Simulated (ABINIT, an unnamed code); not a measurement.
## How the form of the self-energy moves the gap of AlGaP2 (zincblende [001] superlattice) (P-4m2)

How much does the gap of AlGaP2 (zincblende [001] superlattice) (P-4m2) depend on the approximation to the self-energy?

Calculated with ABINIT 10.8.3; LDA and many-body steps on it, plane waves.

The structure was built from a prototype and need not be the compound's stable phase.

## (1) The structure

The structure is tetragonal, space group P-4m2 (No. 115). The conventional cell has a = 3.832 Å, b = 3.832 Å, c = 5.405 Å, α = 90.00°, β = 90.00°, γ = 90.00°. Nearest to Ga lie 4 P at 2.34 Å. Nearest to P lie 2 Ga at 2.34 Å and 2 Al at 2.35 Å. Al has 4 P at 2.35 Å nearest. It derives from GaP. Farther neighbours are not listed.

The structure was relaxed with LDA. The structure type comes from a generator and need not be one that this composition takes. The runs that relaxed it are not among those shown.

## (2) Empty states on the mesh, 4×4×4 mesh, 317 bands

This step: ABINIT 10.8.3; DFT, LDA, plane waves, norm-conserving pseudopotentials.

The sums over transitions need many empty states on a uniform mesh; this step solves for them.

Contents of run.abi:

```
acell 3*1.0 Angstrom
rprim 
  3.831797478269 -0.000000000000 -0.000000000000
  -0.000000000000 3.831797478269 0.000000000000
  -0.000000000000 0.000000000000 5.404841216857
ntypat 3
znucl 31 15 13
natom 4
typat 1 2 3 2
xred 
  -0.000000000000 -0.000000000000 0.125000000000
  0.500000000000 -0.000000000000 0.374237784154
  0.500000000000 0.500000000000 0.625000000000
  -0.000000000000 0.500000000000 0.875739439871
pp_dirpath "pseudos"
pseudos "Ga.upf, P.upf, Al.upf"
ecut 45
ngkpt 4 4 4
nshiftk 1
shiftk 0 0 0
kptopt 1
chksymbreak 0
iscf -2
irdden 1
istwfk *1
nband 317
nbdbuf 28
tolwfr 1e-09
nstep 60
prtvol 0
indata_prefix "in"
outdata_prefix "out"
tmpdata_prefix "tmp"
```

Run with:

```bash
OMP_NUM_THREADS=1 mpirun -n 4 abinit run.abi > log
```

Numbers of over 12 decimals in the logs are rounded to 6 here.

Log:

```text
.Version 10.8.3 of ABINIT. v10.8.2 released Aug 2026.

 Symmetries : space group Pm m 2 (# 25); Bravais oP (primitive ortho.)
[... echo of the input left out ...]
== DATASET  1 ==================================================================
-   mpi_nproc: 4, omp_nthreads: 1 (-1 if OMP is not activated)

--- !DatasetInfo
iteration_state: {dtset: 1, }
dimensions: {natom: 4, nkpt: 27, mband: 317, nsppol: 1, nspinor: 1, nspden: 1, mpw: 7774, }
cutoff_energies: {ecut:  45.0, pawecutdg:  -1.0, }
[...]
4.72649    4.73636    4.73637    4.75309    4.75452    4.75453    4.75492    4.76149
   4.79955    4.81369    4.81370    4.81571    4.82716    4.83215    4.84694    4.86818
   4.87143    4.87371    4.87461    4.87701    4.88369
 prteigrs : prtvol=0 or 1, do not print more k-points.

== END DATASET(S) ==============================================================
================================================================================

 -outvars: echo values of variables after computation  --------
            nband         317
             nkpt          27
          spgroup          25
 [... the other variables as echoed above ...]

 Calculation completed.
```

Elapsed: 18 min, on 4 MPI ranks of Arm Neoverse V1, shared host; peak memory 1.4 GiB.

Numbers from this step:

| Property | Result |
| --- | --- |
| gap | 1.439 eV |
| k of the valence top | 0, 0, 0 |
| k of the conduction bottom | 0.5, 0.5, 0 |
| least direct gap | 1.495 eV |
| k points computed | 27 |
| lowest point of the top converged band, above the valence top | 119.0694 eV |

On this mesh the gap is 1.439 eV.

The density comes from a self-consistent run that is not shown.

## (3) Screening, 4×4×4 mesh, 128 bands, screening to 176.9 eV

The RPA dielectric matrix is built and inverted for each q.

This step: RPA screening on LDA, plane waves, norm-conserving pseudopotentials.

Edit run.abi of step 2 so:

```diff
@@ -22,10 +22,11 @@
 chksymbreak 0
-iscf -2
-irdden 1
 istwfk *1
-nband 317
-nbdbuf 28
-tolwfr 1e-09
-nstep 60
-prtvol 0
+occopt 1
+irdwfk 1
+optdriver 3
+nband 128
+ecuteps 6.5
+inclvkb 2
+awtr 1
+symchi 1
 indata_prefix "in"
```

Log:

```text
.Version 10.8.3 of ABINIT. v10.8.2 released Aug 2026.

 Symmetries : space group Pm m 2 (# 25); Bravais oP (primitive ortho.)
[... echo of the input left out ...]
== DATASET  1 ==================================================================
-   mpi_nproc: 4, omp_nthreads: 1 (-1 if OMP is not activated)

--- !DatasetInfo
iteration_state: {dtset: 1, }
dimensions: {natom: 4, nkpt: 27, mband: 128, nsppol: 1, nspinor: 1, nspden: 1, mpw: 7774, }
cutoff_energies: {ecut:  45.0, pawecutdg:  -1.0, }
electrons: {nelect:   3.40000000E+01, charge:   0.00000000E+00, occopt:   1.00000000E+00, tsmear:   1.00000000E-02, }

 SCREENING: Calculation of the susceptibility and dielectric matrices

 Based on a program developped by R.W. Godby, V. Olevano, G. Onida, and L. Reining.
 Incorporated in ABINIT by V. Olevano, G.-M. Rignanese, and M. Torrent.
.Using double precision arithmetic ; gwpc =  8

[... cell and pseudopotentials left out ...]
--------------------------------------------------------------------------------

 ==== K-mesh for the wavefunctions ====
 Number of points in the irreducible wedge :    27
[... list of points left out ...]
 Together with  4 symmetry operations and time-reversal symmetry
 yields    64 points in the full Brillouin Zone.

 ==== Q-mesh for the screening function ====
 Number of points in the irreducible wedge :    27
[... list of points left out ...]
 Together with  4 symmetry operations and time-reversal symmetry
 yields    64 points in the full Brillouin Zone.

 setmesh: FFT mesh size selected  =    32x   32x   45
          total number of points  =        46080

 vcoul_init : cutoff-mode = AUXILIARY_FUNCTION
 q-points for optical limit:   1
     1)      0.000010    0.000020    0.000030

- screening: taking advantage of time-reversal symmetry
- Maximum band index for partially occupied states nbvw = 17
- Remaining bands to be divided among processors   nbcw = 111
- Number of bands treated by each node ~27

 Number of electrons calculated from density =   34.0000; Expected =   34.0000
 average of density, n =  0.063488
 r_s =    1.5550
 omega_plasma =   24.3054 [eV]

 calculating chi0 at frequencies [eV] :
  1    0.000000E+00    0.000000E+00
  2    0.000000E+00    2.430540E+01

--------------------------------------------------------------------------------
  q-point number  1        q = ( 0.000000, 0.000000, 0.000000) [r.l.u.]
--------------------------------------------------------------------------------
[... chi0 elements left out ...]
 For q-point:  0.000010 0.000020 0.000030
  dielectric constant =  11.0612
  dielectric constant without local fields =  12.3883

  Average fulfillment of the sum rule on Im[epsilon] for q-point    1 :     48.35  [%]
[... wings left out ...]
  q-point number  2        q = ( 0.250000, 0.000000, 0.000000) [r.l.u.]
--------------------------------------------------------------------------------
[... chi0 elements left out ...]
  Average fulfillment of the sum rule on Im[epsilon] for q-point    2 :     52.91  [%]

 [... 25 further q-points ...]
```

It took 13 min on 4 MPI ranks; peak memory 4.4 GiB.

Numbers from this step:

```yaml
eps_infinity_with_local_fields_on_this_mesh_along_the_program_s_q_direction: 11.06
the_same_without_local_fields: 12.39
plasma_frequency: 24.31 eV
plane_waves_in_the_screening_matrix: 403
```

Local fields lower ε∞ by 11 %. On a Γ-centred mesh this coarse the value itself is usually too large, while a short band sum pulls it down.

## (4) G0W0, Godby-Needs plasmon pole

The self-energy is evaluated for the states that the input lists, and the levels follow from it, in one-shot runs by the linearised quasiparticle equation.

This step: G0W0 on LDA, plane waves, norm-conserving pseudopotentials.

Edit run.abi of step 3 so:

```diff
@@ -25,8 +25,17 @@
 irdwfk 1
-optdriver 3
+optdriver 4
 nband 128
+gwcalctyp 0
+ecutsigx 45
+symsigma 1
+nkptgw 2
+kptgw 
+  0.0000000000 0.0000000000 0.0000000000
+  0.5000000000 0.5000000000 0.0000000000
+bdgw 
+  16 19
+  15 19
 ecuteps 6.5
-inclvkb 2
-awtr 1
-symchi 1
+irdscr 1
+ppmodel 1
 indata_prefix "in"
```

Log:

```text
.Version 10.8.3 of ABINIT. v10.8.2 released Aug 2026.

 Symmetries : space group Pm m 2 (# 25); Bravais oP (primitive ortho.)
[... echo of the input left out ...]
== DATASET  1 ==================================================================
-   mpi_nproc: 4, omp_nthreads: 1 (-1 if OMP is not activated)

--- !DatasetInfo
iteration_state: {dtset: 1, }
dimensions: {natom: 4, nkpt: 27, mband: 128, nsppol: 1, nspinor: 1, nspden: 1, mpw: 7774, }
cutoff_energies: {ecut:  45.0, pawecutdg:  -1.0, }
electrons: {nelect:   3.40000000E+01, charge:   0.00000000E+00, occopt:   1.00000000E+00, tsmear:   1.00000000E-02, }

 SIGMA: Calculation of the GW corrections

 Based on a program developped by R.W. Godby, V. Olevano, G. Onida, and L. Reining.
 Incorporated in ABINIT by V. Olevano, G.-M. Rignanese, and M. Torrent.
.Using double precision arithmetic ; gwpc =  8

[... cell and pseudopotentials left out ...]
--------------------------------------------------------------------------------

 ==== K-mesh for the wavefunctions ====
 Number of points in the irreducible wedge :    27
[... list of points left out ...]
 Together with  4 symmetry operations and time-reversal symmetry
 yields    64 points in the full Brillouin Zone.

 ==== Q-mesh for screening function ====
 Number of points in the irreducible wedge :    27
[... list of points left out ...]
 Together with  4 symmetry operations and time-reversal symmetry
 yields    64 points in the full Brillouin Zone.

 vcoul_init : cutoff-mode = AUXILIARY_FUNCTION
 q-points for optical limit:   1
     1)      0.000010    0.000020    0.000030
 setmesh: FFT mesh size selected  =    45x   45x   64
          total number of points  =       129600

 Number of electrons calculated from density =   34.0000; Expected =   34.0000
 average of density, n =  0.063488
 r_s =    1.5550
 omega_plasma =   24.3054 [eV]

 === KS Band Gaps ===
  >>>> For spin  1
   Minimum direct gap =   1.4953 [eV], located at k-point      :   0.0000  0.0000  0.0000
   Fundamental gap    =   1.4395 [eV], Top of valence bands at :   0.0000  0.0000  0.0000
                                       Bottom of conduction at :   0.5000  0.5000  0.0000
 SIGMA fundamental parameters:
 PLASMON POLE MODEL  1
 number of plane-waves for SigmaX                 7731
 number of plane-waves for SigmaC and W            403
 number of plane-waves for wavefunctions          7731
 number of bands                                   128
 number of independent spin polarizations            1
 number of spinorial components                      1
 number of k-points in IBZ                          27
 number of q-points in IBZ                          27
 number of symmetry operations                       4
 number of k-points in BZ                           64
 number of q-points in BZ                           64
 number of frequencies for dSigma/dE                 9
 frequency step for dSigma/dE [eV]                0.25
 number of omega for Sigma on real axis              0
 max omega for Sigma on real axis  [eV]           0.00
 zcut for avoiding poles [eV]                     0.10

 EPSILON^-1 parameters (SCR file):
 dimension of the eps^-1 matrix on file            403
 dimension of the eps^-1 matrix used               403
 number of plane-waves for wavefunctions          7731
 number of bands                                   128
 number of q-points in IBZ                          27
 number of frequencies                               2
 number of real frequencies                          1
 number of imag frequencies                          1

 matrix elements of self-energy operator (all in [eV])

 Perturbative Calculation

--- !SelfEnergy_ee
iteration_state: {dtset: 1, }
kpoint     : [   0.000,    0.000,    0.000, ]
spin       : 1
KS_gap     :    1.495
QP_gap     :    2.316
Delta_QP_KS:    0.821
data: !SigmaeeData |
     Band     E0 <VxcDFT>   SigX SigC(E0)      Z dSigC/dE  Sig(E)    E-E0       E
       16   4.796 -12.580 -14.635   1.332   0.774  -0.292 -13.140  -0.559   4.236
       17   4.796 -12.580 -14.635   1.332   0.774  -0.292 -13.140  -0.560   4.237
       18   6.291  -9.593  -5.643  -3.622   0.798  -0.253  -9.331   0.261   6.553
       19   6.525 -11.318  -6.997  -3.635   0.793  -0.261 -10.774   0.544   7.069

--- !SelfEnergy_ee
iteration_state: {dtset: 1, }
kpoint     : [   0.500,    0.500,    0.000, ]
spin       : 1
KS_gap     :    3.850
QP_gap     :    4.856
Delta_QP_KS:    1.006
data: !SigmaeeData |
     Band     E0 <VxcDFT>   SigX SigC(E0)      Z dSigC/dE  Sig(E)    E-E0       E
       15   2.327 -11.480 -14.308   2.048   0.764  -0.309 -12.076  -0.596   1.731
       16   2.327 -11.480 -14.308   2.048   0.764  -0.309 -12.076  -0.596   1.731
       17   2.386 -10.990 -14.055   2.101   0.762  -0.312 -11.725  -0.735   1.650
       18   6.236  -9.313  -5.401  -3.574   0.801  -0.248  -9.042   0.271   6.506
       19   6.236  -9.313  -5.401  -3.574   0.801  -0.248  -9.042   0.271   6.506

== END DATASET(S) ==============================================================
================================================================================

 -outvars: echo values of variables after computation  --------
           etotal      0.0000000000E+00
            nband         128
             nkpt          27
          spgroup          25
 [... the other variables as echoed above ...]

 Calculation completed.
```

The job ended after 70 s (4 MPI ranks; peak memory 4.2 GiB).

Numbers from this step:

| Property | Result |
| --- | --- |
| G0W0 gap on the points computed | 2.269 eV |
| starting gap on the mesh | 1.439 eV |
| k of the valence top | 0, 0, 0 |
| k of the conduction bottom | 0.5, 0.5, 0 |
| Z at the valence top | 0.774 |
| Z at the conduction bottom | 0.801 |
| least direct G0W0 gap on the computed points | 2.316 eV |

The gap on the mesh goes from 1.44 eV to 2.27 eV, a correction of +0.83 eV.

## (5) G0W0, von der Linden-Horsch plasmon pole

Edit run.abi of step 4 so:

```diff
@@ -39,3 +39,3 @@
 irdscr 1
-ppmodel 1
+ppmodel 3
 indata_prefix "in"
```

Log:

```text
.Version 10.8.3 of ABINIT. v10.8.2 released Aug 2026.

 Symmetries : space group Pm m 2 (# 25); Bravais oP (primitive ortho.)
[... echo of the input left out ...]
== DATASET  1 ==================================================================
-   mpi_nproc: 4, omp_nthreads: 1 (-1 if OMP is not activated)

--- !DatasetInfo
iteration_state: {dtset: 1, }
dimensions: {natom: 4, nkpt: 27, mband: 128, nsppol: 1, nspinor: 1, nspden: 1, mpw: 7774, }
cutoff_energies: {ecut:  45.0, pawecutdg:  -1.0, }
electrons: {nelect:   3.40000000E+01, charge:   0.00000000E+00, occopt:   1.00000000E+00, tsmear:   1.00000000E-02, }

 SIGMA: Calculation of the GW corrections

 Based on a program developped by R.W. Godby, V. Olevano, G. Onida, and L. Reining.
 Incorporated in ABINIT by V. Olevano, G.-M. Rignanese, and M. Torrent.
.Using double precision arithmetic ; gwpc =  8

[... cell and pseudopotentials left out ...]
--------------------------------------------------------------------------------

 ==== K-mesh for the wavefunctions ====
 Number of points in the irreducible wedge :    27
[... list of points left out ...]
 Together with  4 symmetry operations and time-reversal symmetry
 yields    64 points in the full Brillouin Zone.

 ==== Q-mesh for screening function ====
 Number of points in the irreducible wedge :    27
[... list of points left out ...]
 Together with  4 symmetry operations and time-reversal symmetry
 yields    64 points in the full Brillouin Zone.

 vcoul_init : cutoff-mode = AUXILIARY_FUNCTION
 q-points for optical limit:   1
     1)      0.000010    0.000020    0.000030
 setmesh: FFT mesh size selected  =    45x   45x   64
          total number of points  =       129600

 Number of electrons calculated from density =   34.0000; Expected =   34.0000
[...]
number of omega for Sigma on real axis              0
 max omega for Sigma on real axis  [eV]           0.00
 zcut for avoiding poles [eV]                     0.10

 EPSILON^-1 parameters (SCR file):
 dimension of the eps^-1 matrix on file            403
 dimension of the eps^-1 matrix used               403
 number of plane-waves for wavefunctions          7731
 number of bands                                   128
 number of q-points in IBZ                          27
 number of frequencies                               2
 number of real frequencies                          1
 number of imag frequencies                          1

 matrix elements of self-energy operator (all in [eV])

 Perturbative Calculation

--- !SelfEnergy_ee
iteration_state: {dtset: 1, }
kpoint     : [   0.000,    0.000,    0.000, ]
spin       : 1
KS_gap     :    1.495
QP_gap     :    2.343
Delta_QP_KS:    0.847
data: !SigmaeeData |
     Band     E0 <VxcDFT>   SigX SigC(E0)      Z dSigC/dE  Sig(E)    E-E0       E
       16   4.796 -12.580 -14.635   0.899   0.828  -0.207 -13.538  -0.958   3.838
       17   4.796 -12.580 -14.635   0.899   0.828  -0.207 -13.538  -0.958   3.838
       18   6.291  -9.593  -5.643  -4.079   0.853  -0.172  -9.703  -0.111   6.181
[...]
--- !SelfEnergy_ee
iteration_state: {dtset: 1, }
kpoint     : [   0.500,    0.500,    0.000, ]
spin       : 1
KS_gap     :    3.850
QP_gap     :    4.964
Delta_QP_KS:    1.114
data: !SigmaeeData |
     Band     E0 <VxcDFT>   SigX SigC(E0)      Z dSigC/dE  Sig(E)    E-E0       E
[...]
18   6.236  -9.313  -5.401  -4.040   0.855  -0.169  -9.423  -0.109   6.126
       19   6.236  -9.313  -5.401  -4.040   0.855  -0.169  -9.423  -0.110   6.126

== END DATASET(S) ==============================================================
================================================================================

 -outvars: echo values of variables after computation  --------
           etotal      0.0000000000E+00
            nband         128
             nkpt          27
          spgroup          25
 [... the other variables as echoed above ...]

 Calculation completed.
```

Run time: 39 s. Hardware: 4 MPI ranks; peak memory 3.8 GiB.

This step gave:

| Item | Value |
| --- | --- |
| G0W0 gap on the points computed | 2.288 eV |
| starting gap on the mesh | 1.439 eV |
| k of the valence top | 0, 0, 0 |
| k of the conduction bottom | 0.5, 0.5, 0 |
| Z at the valence top | 0.828 |
| Z at the conduction bottom | 0.855 |
| least direct G0W0 gap on the computed points | 2.343 eV |

Against G0W0 in ABINIT (4×4×4 mesh, 128 bands, screening to 176.9 eV, Godby-Needs plasmon pole), the gap moves by +0.019 eV.

(Part 1 of 2 ends here.)

[Paths, hosts, dates, memory and timing lines, banners, echoed tables and standing remarks are left out of the program output.]

[Logs are printed without paths, hosts, clocks, repeated set-up lines and the standing remarks that a program may print on its own settings, such as how far it seeks lower states.]

[Runs of the session that timed out or met a known fault of the program may be left out.]

[Hosts, paths, dates, database ids (printed as entryN), source tags and the programs' standing remarks are cut or masked in the printed files.]

[G0W0 gaps are taken among the corrected bands and points alone; a level outside them can change the order at an edge.]

[Where the unnamed code stands beside ABINIT at settings called matched, ABINIT's density can come from a denser mesh and the files from another edition; pairs whose starting gaps differed by over 0.03 eV were left out, so agreement reads better than it is.]
